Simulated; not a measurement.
```
! title: BN on SnSe2: bands of a van der Waals stack
! method: DFT, PBEsol, plane-wave PAW, default files, scalar-relativistic
! program: unnamed code
! settings of one run: cutoff 420 eV, 6×6×1 k-mesh, Fermi-Dirac occupations, smearing width 0.02 eV, photon energies (21.2, 40.8, 1486.7, 2984.3, 8047.8) eV, gaussian fwhm 0.45 eV, lorentzian fwhm at zero 0.1 eV, lorentzian slope 0.05 eV per eV, sample temperature 20 K, light linear, emission gaussian fwhm 0.5 eV, emission angle 45 deg from the normal, DOS method Gaussian, spectral half width 0.08 eV, supercell matrix ([3, 3, 0], [-3, 0, 0], [0, 0, 1]), paw, dipole on, PAW set soft 2
! cost: 3 runs, 7.9 min in all on 8 threads of Arm Neoverse V2, shared host (the runs of this entry)
! notes: The program’s warnings: near symmetry operation missed by atoms, symmetry narrowed to a group and xc potential rough in thin density. At 1486.7 eV the valence spectrum has its highest listed peaks within 13 eV at 0.7 eV (Se 4p), 2.4 eV (Se 4p), 6.9 eV (mixed, Sn 5s leading) and 11.9 eV (Se 4s), and the deeper Sn 4d line at 21.1 eV is higher still (without the spin–orbit splitting that a measurement shows). Spin–orbit coupling is left out, which matters for the heavy atoms here. Semilocal Kohn–Sham gaps are too small.
! least gap of the main run, on its meshes and path: 0.76 eV
! ionisation potential, upper and lower face: 5.70 and 5.97 eV
! strongest listed peak within 13 eV of the zero, at 1486.7 eV: 0.7 eV binding, mostly Se 4p
! strongest listed peak within 13 eV of the zero, at 21.2 eV: 0.9 eV binding, mostly Se 4p
CELL_PARAMETERS angstrom
7.56356 0.00000 0.00000
-3.78178 6.55023 0.00000
0.00000 0.00000 20.40573
ATOMIC_POSITIONS crystal
N 0.27787 0.88893 0.65782
N 0.27782 0.55563 0.65629
N 0.61106 0.88893 0.65782
N 0.27782 0.22218 0.65629
N 0.61108 0.55554 0.65577
N 0.94446 0.88892 0.65577
N 0.61106 0.22213 0.65782
N 0.94446 0.55554 0.65577
N 0.94436 0.22218 0.65629
B 0.16673 0.66671 0.65646
B 0.16666 0.33331 0.65580
B 0.49999 0.66671 0.65646
B 0.16673 0.99998 0.65646
B 0.49999 0.33324 0.65646
B 0.83332 0.66665 0.65556
B 0.49999 0.99998 0.65796
B 0.83326 0.33324 0.65646
B 0.83326 0.99998 0.65646
Se 0.16667 0.33333 0.49640
Se 0.16541 0.83271 0.49632
Se 0.66729 0.33459 0.49632
Se 0.66729 0.83271 0.49632
Sn 0.00013 0.00026 0.41843
Sn 0.00013 0.49987 0.41843
Sn 0.50000 0.00000 0.41899
Sn 0.49974 0.49987 0.41843
Se 0.33371 0.16629 0.34077
Se 0.33371 0.66742 0.34077
Se 0.83258 0.16629 0.34077
Se 0.83333 0.66667 0.34060
```

[Logs are printed without paths, hosts, clocks, repeated set-up lines and the standing remarks that a program may print on its own settings, such as how far it seeks lower states.]

[Hosts, paths, dates, database ids (printed as entryN), source tags and the programs' standing remarks are cut or masked in the printed files.]

[Maps of the electrostatic potential energy from the program leave out the sawtooth potential of an applied field or a dipole correction, so their vacuum need not be flat; work functions include it.]
